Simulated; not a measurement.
# Simulated STM of Co monolayer on Be(0001), started antiferromagnetic, part 2 of 4

Aim: Tersoff-Hamann images and vacuum spectra of Co monolayer on Be(0001), started antiferromagnetic.

Plane-wave DFT, PBE, built-in PAW (the session's first sound run).

So far. Step 2 (Relaxing the slab): The work function of the upper face is 5.14 eV.

In doubt: warnings of the run leave room for a lower electronic state, so energies may not be the lowest and differences between runs may mislead.

### 3. Images and spectra

This step: plane-wave DFT, PBE, built-in PAW; Tersoff-Hamann images.

In the Tersoff-Hamann model the current follows the density of the states between the Fermi level and the bias, at the tip's place. That density is a faint tail, so the mesh is dense, empty bands are added and converged tightly, and narrow windows give the spectrum.

The input, input.yaml:

```yaml
crystal:
  lattice:
    - [4.58, 0.0, 0.0]
    - [1.145, 1.9831981747, 0.0]
    - [0.0, 0.0, 24.17686]
  atoms:
    - { symbol: Be, position: [0.0, 0.0, 0.3515758457] }
    - { symbol: Be, position: [0.5, 0.0, 0.3515758457] }
    - { symbol: Be, position: [0.33333333, 0.66666667, 0.4257879228] }
    - { symbol: Be, position: [0.83333333, 0.66666667, 0.4257879228] }
    - { symbol: Be, position: [-0.0006514928, 0.0006514928, 0.5004263189] }
    - { symbol: Be, position: [0.4993473687, 0.0006526313, 0.5004267311] }
    - { symbol: Be, position: [0.3321469631, 0.6678530369, 0.5756985455] }
    - { symbol: Be, position: [0.8321435128, 0.6678564872, 0.5756972665] }
    - { symbol: Co, position: [-0.0019160448, 0.0019160448, 0.6514329393], spin: 3.0 }
    - { symbol: Co, position: [0.4980840713, 0.0019159287, 0.6514335013], spin: -3.0 }
magnetization:
  spin_polarized: true
kpoints:
  mp_grid: { grid: [18, 30, 1] }
hamiltonian:
  xc: pbe
scf:
  occupations: { method: fermi_dirac, width: 0.05 }
  convergence: { dr2_threshold: 1.0e-09 }
  n_extra_bands: 22
efield:
  axis: 3
  dipole_correction: true
  ramp_position: 0.97
  ramp_width: 0.06
output:
  band_densities:
    - { e_range: [-0.3, 0] }
    - { e_range: [-1.0, 0] }
    - { e_range: [-2.0, 0] }
    - { e_range: [0, 0.3] }
    - { e_range: [0, 1.0] }
    - { e_range: [0, 2.0] }
    - { e_range: [-2.0, -1.8] }
    - { e_range: [-1.8, -1.6] }
    - { e_range: [-1.6, -1.4] }
    - { e_range: [-1.4, -1.2] }
    - { e_range: [-1.2, -1.0] }
    - { e_range: [-1.0, -0.8] }
    - { e_range: [-0.8, -0.6] }
    - { e_range: [-0.6, -0.4] }
    - { e_range: [-0.4, -0.2] }
    - { e_range: [-0.2, 0.0] }
    - { e_range: [0.0, 0.2] }
    - { e_range: [0.2, 0.4] }
    - { e_range: [0.4, 0.6] }
    - { e_range: [0.6, 0.8] }
    - { e_range: [0.8, 1.0] }
    - { e_range: [1.0, 1.2] }
    - { e_range: [1.2, 1.4] }
    - { e_range: [1.4, 1.6] }
    - { e_range: [1.6, 1.8] }
    - { e_range: [1.8, 2.0] }
  band_residual_tolerance: 0.0001
  dos: { projected: true, e_range: [-5, 4] }
  write_potential: true
  write_density: true
  volumetric_format: npy
```

Run with:

```bash
$ dft run input.yaml --threads 4 --pin off --max-ram 6144MiB --backend cpu --events-out ev --progress --plain --runs-dir out
```

Numbers of over 12 decimals in the logs are rounded to 6 here.

The program printed:

```text
Warning: crystal.symmetry: narrowed to the stabiliser of the k-point mesh — unitary ops 2 → 1; excluded 1 operation that carries a point of the 18×30×1 mesh (shift [0, 0, 0]) off the mesh (the run samples exactly the mesh kpoints.mp_grid names, as under crystal.symmetry.detect: false, and its converged state has the mesh's symmetry, not the crystal's; ε∞, the Born charges and the force constants of a linear response (`dielectric:` by the response, `phonons.method: dfpt`) are averaged over those of the crystal's operations that the state keeps within a tolerance, where `mesh_tensors`, `unaveraged_element` or `gamma_mean_max_change_ev_ang2` stands beside them; [rest of the remark cut]
[...]
Crystal: 10 atoms, lattice volume = 219.600 Å³
Basis set: ecut = 420 eV, 4315 PW (Γ)
Bands: 47, of which v1, the nominal top of the filled ones, is band 25 counted from 1 (24 counted from 0)
Symmetry: 1 space group operations
k-points: 272 of 540 (time reversal used)
[...]
Starting moments: Σ|m| = 6 μB on 2 of 10 sites
[...]
SCF iter   1: F=—  HF=-10993.935464 eV  |F-HF|=—  |Δ(HF+E_count)|=         —  Δρ=7.17e-2 (↑7.17e-2 ↓7.17e-2)  dr2=2.08e1  dr2_m=8.45e0  M=-0.000 μB ∫|m|=3.013 μB  β_m=0.30  ethr=3.10e-3  p=0.000 e·Å  D=1.19e-6 V/Å  ΔV_dip=-0.00 eV  dr2_dipole=2.42e0  V_vac-E_F(+/−)=8.51/8.51 eV  ⟨swp⟩=10.6  Hψ=186857  notcnv=0  defer=4340
[...]
SCF iter  19: F=-10991.888421 eV  HF=-10991.888421 eV  |F-HF|=3.24e-10  |Δ(HF+E_count)|=  7.08e-10  Δρ=3.31e-7 (↑1.68e-7 ↓3.31e-7)  dr2=3.54e-10  dr2_m=1.92e-11  M=0.000 μB ∫|m|=0.816 μB  ethr=1.00e-12  p=0.006 e·Å  D=5.04e-3 V/Å  ΔV_dip=-0.12 eV  dr2_dipole=1.71e-11  V_vac-E_F(+/−)=5.14/5.26 eV  ⟨swp⟩=20.6  Hψ=204838  notcnv=0
SCF 1 converged in 19 iterations: F = -10991.888421 eV  dr2 = 3.54e-10
[...]
Following the negative reading down, search 1: the free energy F (with its fill's electron-count term) along its direction. At the converged state itself: F - F(close) = -1.091e-10 eV
  point 1 (+, 4.0e-4 eV away): F - F(close) = +8.877e-6 eV
  point 2 (+, 1.6e-3 eV away): F - F(close) = +3.592e-5 eV
  point 3 (+, 6.4e-3 eV away): F - F(close) = +1.475e-4 eV
  point 4 (-, 4.0e-4 eV away): F - F(close) = +8.758e-6 eV
  point 5 (-, 1.6e-3 eV away): F - F(close) = +3.452e-5 eV
  point 6 (-, 6.4e-3 eV away): F - F(close) = +1.368e-4 eV
The result is that of the SCF whose close was followed: no lower state was reached; 0 iterations were spent on what was left
[...]
SCF iter   1: F=—  HF=-10991.888421 eV  |F-HF|=—  |Δ(HF+E_count)|=         —  Δρ=3.32e-7 (↑1.68e-7 ↓3.32e-7)  dr2=3.53e-10  dr2_m=1.95e-11  M=0.000 μB ∫|m|=0.816 μB  ethr=1.00e-12  p=0.006 e·Å  D=5.04e-3 V/Å  ΔV_dip=-0.12 eV  dr2_dipole=1.71e-11  V_vac-E_F(+/−)=5.14/5.26 eV  ⟨swp⟩=1.0  Hψ=99045  notcnv=0
efield: sawtooth ramp at fractional position 0.9700 (kept from the solve that this one continues, or follows in the run), width 0.0600; the density the first Hamiltonian is built on has a dipole p = 0.006 e·Å; the dipole correction subtracts the counter field D = 5.04e-3 V/Å, which shifts the + side's vacuum level by -0.12 eV against the − side's; the planar-averaged density in the ramp window peaks in size at 3.4e-6 e/Å³
[...]
SCF iter   2: F=—  HF=-10991.888421 eV  |F-HF|=—  |Δ(HF+E_count)|=   1.15e-8  Δρ=5.29e-6 (↑3.87e-6 ↓5.29e-6)  dr2=6.46e-7  dr2_m=1.87e-9  M=-0.000 μB ∫|m|=0.816 μB  β_m=0.30  ethr=1.00e-12  p=0.006 e·Å  D=5.05e-3 V/Å  ΔV_dip=-0.12 eV  dr2_dipole=2.50e-7  V_vac-E_F(+/−)=5.14/5.26 eV  ⟨swp⟩=5.0  Hψ=60623  notcnv=0
[...]
SCF iter   6: F=-10991.888421 eV  HF=-10991.888421 eV  |F-HF|=3.37e-9  |Δ(HF+E_count)|=   1.35e-8  Δρ=3.28e-7 (↑3.28e-7 ↓2.02e-7)  dr2=4.68e-10  dr2_m=2.17e-11  M=-0.000 μB ∫|m|=0.816 μB  ethr=1.00e-12  p=0.006 e·Å  D=5.04e-3 V/Å  ΔV_dip=-0.12 eV  dr2_dipole=5.24e-12  V_vac-E_F(+/−)=5.14/5.26 eV  ⟨swp⟩=1.1  Hψ=48682  notcnv=0
SCF 2 converged in 6 iterations: F = -10991.888421 eV  dr2 = 4.68e-10
[...]
WARN: the run takes no state from an SCF along what the orbitals of the run's state read of its open shells (or to have them read: on a GPU, or by another smearing), with the run's symmetry operations kept: the memory left no room for the minimisation of its SCF, so that no field was tried
[...]
WARN: an SCF from ferromagnetic starting moments (0.00, 0.00, 0.00, 0.00, 0.00, 0.00, 0.00, 0.00, -3.00, -3.00 Bohr magnetons, atom by atom) was not made, by what the run has read of turns of its moments that order reads lower: the deck asks for what bars it, or types moments that do (magnetization.spin_polarized, in the input reference, names some of the keys), or the run goes by scf.lower_state_search: light, the default, which as a rule tries one only behind a close that has lost an order of both signs, or on which an open d or half-filled 4f shell of a PAW file has lost a moment that was set nearer to Hund's than to what is left; [rest of the remark cut]
[...]
SCF converged after 19 iterations
Magnetization: 0.0000 μB (25.0000 up, 25.0000 down)
Absolute magnetization: 0.8160 μB (∫|ρ↑−ρ↓|, with the PAW one-centre terms)
[...]
Per-site moments (μB) at R_I (Å): [(0.000492808, 0.919351), (-0.000492802, 0.919351), (0.000409246, 0.919351), (-0.000409265, 0.919351), (0.00286178, 0.922463), (-0.00286188, 0.922466), (0.00374743, 0.927370), (-0.00374753, 0.927354), (0.370559, 0.931280), (-0.370545, 0.931273)]
Free energy (F): -10991.888421 eV
[...]
Internal energy: -10991.843795 eV  (E = F + TS)
E sigma→0 (E₀):  -10991.866108 eV
Entropy (-TS):   -0.044626 eV (-4.463 meV/atom)
Fermi energy:    0.961315 eV
Dipole field:    D = 0.005050 V/Å  (p = 0.006129 e·Å, saw-weighted, corrected)
Work function:   Φ+ = 5.1394 eV   Φ− = 5.2615 eV
[...]
--- Band table (eV; the first three rows and the last of 544) ---
  k-point 0 ↑: bands = [... 21 lower, -0.8001, -0.1527, 0.3469, 0.7420, 1.1114, 1.2105, 1.9639, 2.1625, ... 18 higher]
  k-point 1 ↑: bands = [... 21 lower, -0.7774, -0.1917, 0.3414, 0.7341, 1.1144, 1.2311, 1.6422, 2.4495, ... 18 higher]
  k-point 2 ↑: bands = [... 21 lower, -0.7018, -0.2918, 0.3075, 0.6792, 1.1036, 1.2481, 1.3377, 2.7543, ... 18 higher]
  k-point 271 ↓: bands = [... 21 lower, -0.1595, 0.3537, 0.4666, 1.9117, 2.0005, 3.4353, 3.4446, 4.0493, ... 18 higher]
--- Band densities, each state counted as filled ---
  window                                       electrons  max residual (eV)  cut levels
  e_range: [-0.3, 0]                 0.696296 + 0.696296             3.3e-6           0
  e_range: [-1, 0]                   2.831481 + 2.831481             3.7e-6           0
  e_range: [-2, 0]                   6.350000 + 6.350000             3.7e-6           0
  e_range: [0, 0.3]                  1.005556 + 1.005556             9.5e-6           0
  e_range: [0, 1]                    2.212963 + 2.212963             4.8e-5           0
  e_range: [0, 2]                    3.157407 + 3.157407             4.9e-5           0
  e_range: [-2, -1.8]                0.751852 + 0.751852             3.5e-6           0
  e_range: [-1.8, -1.6]              0.861111 + 0.861111             3.6e-6           0
  e_range: [-1.6, -1.4]              0.674074 + 0.674074             3.3e-6           0
  e_range: [-1.4, -1.2]              0.679630 + 0.679630             3.4e-6           0
  e_range: [-1.2, -1]                0.551852 + 0.551852             2.4e-6           0
  e_range: [-1, -0.8]                0.500000 + 0.500000             3.0e-6           0
  e_range: [-0.8, -0.6]              0.698148 + 0.698148             3.7e-6           0
  e_range: [-0.6, -0.4]              0.614815 + 0.614815             3.1e-6           0
  e_range: [-0.4, -0.2]              0.542593 + 0.542593             3.4e-6           0
  e_range: [-0.2, 0]                 0.475926 + 0.475926             3.3e-6           0
  e_range: [0, 0.2]                  0.674074 + 0.674074             9.5e-6           0
  e_range: [0.2, 0.4]                0.598148 + 0.598148             9.2e-6           0
  e_range: [0.4, 0.6]                0.351852 + 0.351852             4.8e-5           0
  e_range: [0.6, 0.8]                0.329630 + 0.329630             4.7e-5           0
  e_range: [0.8, 1]                  0.259259 + 0.259259             4.8e-5           0
  e_range: [1, 1.2]                  0.212963 + 0.212963             4.5e-5           0
  e_range: [1.2, 1.4]                0.172222 + 0.172222             4.9e-5           0
  e_range: [1.4, 1.6]                0.188889 + 0.188889             4.8e-5           0
  e_range: [1.6, 1.8]                0.192593 + 0.192593             3.8e-5           0
  e_range: [1.8, 2]                  0.177778 + 0.177778             3.1e-5           0
```

Run time: 9.5 min. Hardware: 4 threads of AMD EPYC 9R14 (Zen 4), shared host; peak memory 5.4 GiB; 37 min of CPU time.

The column dr2 measures how far the density is from self-consistency, as an energy; F and HF (Harris–Foulkes) agree once it is small.

Numbers from this step:

```yaml
energy_at_zero_smearing: -10991.8661 eV
work_function_upper_face: 5.139 eV
work_function_lower_face: 5.262 eV
dipole_along_the_normal: 0.006129 e·Å
decay_constant_at_minus_0p3_v: 1.405 Å⁻¹
decay_constant_at_minus_1_v: 1.317 Å⁻¹
decay_constant_at_minus_2_v: 1.329 Å⁻¹
decay_constant_at_plus_0p3_v: 1.224 Å⁻¹
decay_constant_at_plus_1_v: 1.103 Å⁻¹
decay_constant_at_plus_2_v: 1.111 Å⁻¹
step_between_the_vacuum_levels: -0.1221 eV
```

Tip height over the top atom over a1 and a2. Constant current at the density 2.721e-07 e/Å^3, sample bias +0.3 V, tip polarisation 0.4 along the up spin.

Values in Å, 16 rows by 16 columns:
```
5.008 5.009 5.010 5.008 5.005 5.003 5.001 4.999 4.997 4.994 4.992 4.991 4.992 4.995 4.999 5.004
5.007 5.009 5.010 5.008 5.005 5.003 5.000 4.998 4.996 4.994 4.992 4.991 4.992 4.994 4.999 5.003
5.007 5.009 5.009 5.008 5.005 5.002 5.000 4.998 4.996 4.994 4.992 4.991 4.991 4.994 4.998 5.003
5.006 5.009 5.009 5.008 5.005 5.002 4.999 4.997 4.996 4.994 4.992 4.991 4.991 4.993 4.997 5.002
5.005 5.008 5.009 5.008 5.005 5.002 4.999 4.997 4.995 4.993 4.992 4.991 4.991 4.993 4.997 5.001
5.005 5.008 5.009 5.008 5.005 5.002 4.999 4.996 4.995 4.993 4.992 4.991 4.992 4.993 4.996 5.001
5.004 5.007 5.008 5.008 5.005 5.002 4.999 4.996 4.994 4.993 4.992 4.992 4.992 4.994 4.997 5.001
5.004 5.007 5.008 5.008 5.006 5.002 4.999 4.997 4.994 4.993 4.992 4.992 4.993 4.994 4.997 5.001
5.005 5.007 5.008 5.007 5.006 5.003 5.000 4.997 4.995 4.993 4.992 4.992 4.993 4.995 4.998 5.001
5.005 5.007 5.008 5.007 5.006 5.004 5.001 4.998 4.995 4.993 4.992 4.992 4.993 4.996 4.999 5.002
5.006 5.007 5.008 5.007 5.006 5.004 5.001 4.998 4.995 4.993 4.992 4.992 4.994 4.996 5.000 5.003
5.006 5.008 5.008 5.007 5.006 5.004 5.002 4.999 4.996 4.993 4.992 4.992 4.994 4.997 5.000 5.004
5.007 5.008 5.008 5.008 5.006 5.004 5.002 4.999 4.996 4.994 4.992 4.992 4.993 4.997 5.001 5.004
5.007 5.009 5.009 5.008 5.006 5.004 5.002 4.999 4.997 4.994 4.992 4.992 4.993 4.996 5.001 5.004
5.008 5.009 5.009 5.008 5.006 5.004 5.002 4.999 4.997 4.994 4.992 4.992 4.993 4.996 5.000 5.005
5.008 5.009 5.009 5.008 5.006 5.003 5.001 4.999 4.997 4.994 4.992 4.992 4.993 4.996 5.000 5.004
```
Columns: a1 from 0 to 0.938; rows upwards: a2 from 0 to 0.938.

Tip height over the top atom over a1 and a2. Constant current at the density 4.094e-04 e/Å^3, sample bias +1 V.

Ten even steps from '0' (2.988 Å) to '9' (3.018 Å):
```
9963125899631258
8863113688631136
7863102578631025
5753101457531014
4553100245531002
3442100134421001
2332100123321001
2222111122221111
2222222222222222
3211223432112233
4321235543212355
5421245654212456
7532246875322468
8742247887422478
9852236998522369
9852125898521258
```
Columns: a1 from 0 to 0.938; rows upwards: a2 from 0 to 0.938.

Tip height over the top atom over a1 and a2. Constant current at the density 1.169e-03 e/Å^3, sample bias +2 V, tip polarisation 0.4 along the up spin.

Values in Å, 16 rows by 16 columns:
```
3.007 3.006 3.002 2.998 2.996 2.998 3.004 3.009 3.012 3.011 3.006 3.000 2.996 2.996 3.000 3.004
3.005 3.006 3.003 2.998 2.995 2.997 3.001 3.007 3.011 3.010 3.006 3.000 2.995 2.994 2.997 3.002
3.003 3.004 3.002 2.998 2.995 2.995 2.999 3.005 3.009 3.009 3.006 3.000 2.995 2.993 2.995 3.000
3.001 3.003 3.002 2.998 2.995 2.994 2.997 3.002 3.006 3.007 3.005 3.000 2.995 2.992 2.993 2.997
2.999 3.001 3.000 2.998 2.995 2.994 2.996 3.000 3.003 3.005 3.004 3.000 2.995 2.992 2.992 2.995
2.996 2.999 2.999 2.998 2.996 2.994 2.995 2.998 3.001 3.003 3.002 2.999 2.996 2.993 2.992 2.994
2.995 2.997 2.997 2.997 2.996 2.995 2.996 2.997 3.000 3.001 3.001 2.999 2.996 2.993 2.992 2.993
2.994 2.995 2.996 2.997 2.997 2.997 2.997 2.998 2.999 3.000 2.999 2.998 2.996 2.995 2.994 2.994
2.995 2.995 2.995 2.996 2.997 2.998 2.999 3.000 3.000 2.999 2.998 2.997 2.997 2.996 2.995 2.995
2.996 2.995 2.995 2.996 2.998 3.000 3.002 3.002 3.001 2.999 2.998 2.997 2.997 2.997 2.998 2.997
2.999 2.997 2.995 2.996 2.998 3.001 3.004 3.005 3.003 3.001 2.998 2.997 2.997 2.999 3.000 3.000
3.001 2.998 2.996 2.996 2.998 3.002 3.006 3.007 3.006 3.003 2.999 2.997 2.997 2.999 3.002 3.002
3.004 3.001 2.997 2.996 2.998 3.002 3.007 3.009 3.009 3.005 3.001 2.997 2.997 3.000 3.003 3.004
3.006 3.003 2.999 2.996 2.998 3.002 3.007 3.011 3.011 3.007 3.002 2.998 2.997 2.999 3.003 3.006
3.007 3.004 3.000 2.997 2.997 3.001 3.007 3.011 3.012 3.009 3.004 2.999 2.996 2.998 3.003 3.006
3.007 3.006 3.001 2.997 2.996 3.000 3.006 3.011 3.013 3.010 3.005 2.999 2.996 2.997 3.001 3.006
```
Columns: a1 from 0 to 0.938; rows upwards: a2 from 0 to 0.938.

Tip height over the top atom over a1 and a2. Constant current at the density 4.671e-08 e/Å^3, sample bias -0.3 V, tip polarisation 0.4 along the up spin.

Ten even steps from '0' (4.967 Å) to '9' (5.035 Å):
```
0135789998642100
0135789998642100
0135789997642100
0135789997643110
0135789987542110
0135789987542110
0124789987532110
0124689986532110
0124689986421100
0124689987421000
0124689987421000
0124689997521000
0124689997531000
0134689997531000
0134689997631000
0135689998642000
```
Columns: a1 from 0 to 0.938; rows upwards: a2 from 0 to 0.938.

Density over a1 and a2. Constant height 5 Å over the top atom, sample bias +0.3 V.

Ten even steps from '0' (2.70 × 1e-7 e/Å³) to '9' (2.74 × 1e-7 e/Å³):
```
9975335899753358
9975224799752247
8874113588741135
7874101478741014
5764100357641003
5664200256642002
4555200245552002
4555321245553212
4555433345554333
5554444555554445
6554555665555556
7655557776555577
8765567887655678
9865457998654579
9975457999754579
9975346999753469
```
Columns: a1 from 0 to 0.938; rows upwards: a2 from 0 to 0.938.

Table of local density of states 4 A over the top atom by energy, zero at the Fermi level; values in e/(Å³ eV):

```
energy (eV)  mean over the cell  over the first top atom  over the second top atom  over Co (atom 9)  over Be (atom 7)
      -1.90              2.0e-5                   2.0e-5                    2.0e-5            2.0e-5            2.0e-5
      -1.70              4.7e-5                   4.7e-5                    4.7e-5            4.7e-5            4.7e-5
      -1.50              5.1e-5                   5.1e-5                    5.1e-5            5.1e-5            5.1e-5
      -1.30              6.7e-5                   6.7e-5                    6.7e-5            6.7e-5            6.7e-5
      -1.10              4.4e-5                   4.4e-5                    4.4e-5            4.4e-5            4.4e-5
      -0.90              7.7e-6                   7.6e-6                    7.6e-6            7.6e-6            7.8e-6
      -0.70              1.3e-5                   1.3e-5                    1.3e-5            1.3e-5            1.3e-5
      -0.50              2.7e-6                   2.7e-6                    2.7e-6            2.7e-6            2.8e-6
      -0.30              2.4e-6                   2.5e-6                    2.5e-6            2.5e-6            2.6e-6
      -0.10              2.4e-6                   2.5e-6                    2.5e-6            2.5e-6            2.4e-6
       0.10              4.8e-6                   5.2e-6                    5.2e-6            5.2e-6            4.6e-6
       0.30              2.6e-5                   2.6e-5                    2.6e-5            2.6e-5            2.6e-5
       0.50              5.0e-5                   5.0e-5                    5.0e-5            5.0e-5            5.0e-5
       0.70              7.6e-5                   7.6e-5                    7.6e-5            7.6e-5            7.6e-5
       0.90              7.8e-5                   7.8e-5                    7.8e-5            7.8e-5            7.8e-5
       1.10              1.1e-4                   1.1e-4                    1.1e-4            1.1e-4            1.1e-4
       1.30              7.3e-5                   7.3e-5                    7.3e-5            7.3e-5            7.3e-5
       1.50              9.8e-5                   9.8e-5                    9.8e-5            9.8e-5            9.8e-5
       1.70              8.5e-5                   8.5e-5                    8.5e-5            8.5e-5            8.5e-5
       1.90              6.8e-5                   6.8e-5                    6.8e-5            6.8e-5            6.8e-5
```

The spin polarisation of the vacuum states at 4 A by energy, zero at the Fermi level:

| energy (eV) | mean over the cell | over the first top atom | over the second top atom | over Co (atom 9) | over Be (atom 7) |
| --- | --- | --- | --- | --- | --- |
| -1.90 | -9.0e-6 | 0.133 | -0.133 | 0.133 | -0.0647 |
| -1.70 | -5.8e-6 | 0.0406 | -0.0406 | 0.0406 | -0.0232 |
| -1.50 | -1.4e-5 | 0.00610 | -0.00612 | 0.00610 | -0.00219 |
| -1.30 | 3.8e-6 | -0.00516 | 0.00516 | -0.00516 | 8.8e-4 |
| -1.10 | -4.3e-6 | -0.00546 | 0.00545 | -0.00546 | -0.00519 |
| -0.90 | 9.2e-6 | -0.112 | 0.112 | -0.112 | 0.117 |
| -0.70 | 2.1e-5 | -0.0757 | 0.0757 | -0.0757 | 0.0568 |
| -0.50 | 9.0e-5 | -0.0304 | 0.0306 | -0.0304 | 0.109 |
| -0.30 | 1.8e-4 | -0.226 | 0.227 | -0.226 | 0.366 |
| -0.10 | 7.3e-6 | -0.172 | 0.172 | -0.172 | 0.0347 |
| 0.10 | -6.2e-5 | 0.0720 | -0.0722 | 0.0720 | 0.0386 |
| 0.30 | -6.7e-6 | 0.0477 | -0.0478 | 0.0477 | 0.00131 |
| 0.50 | 2.9e-6 | -0.0267 | 0.0267 | -0.0267 | 0.00499 |
| 0.70 | 1.3e-6 | -0.0144 | 0.0144 | -0.0144 | 0.00298 |
| 0.90 | 2.3e-6 | -0.0112 | 0.0112 | -0.0112 | 0.00424 |
| 1.10 | -2.2e-7 | -0.0111 | 0.0111 | -0.0111 | 0.00450 |
| 1.30 | -5.1e-7 | -0.00932 | 0.00932 | -0.00932 | 0.00449 |
| 1.50 | -8.4e-7 | -0.0137 | 0.0137 | -0.0137 | 0.00753 |
| 1.70 | -3.9e-7 | -0.0194 | 0.0194 | -0.0194 | 0.0121 |
| 1.90 | -9.6e-8 | -0.0119 | 0.0119 | -0.0119 | 0.00916 |

(Part 2 of 4 ends here.)

[Logs are printed without paths, hosts, clocks, repeated set-up lines and the standing remarks that a program may print on its own settings, such as how far it seeks lower states.]

[Hosts, paths, dates, database ids (printed as entryN), source tags and the programs' standing remarks are cut or masked in the printed files.]
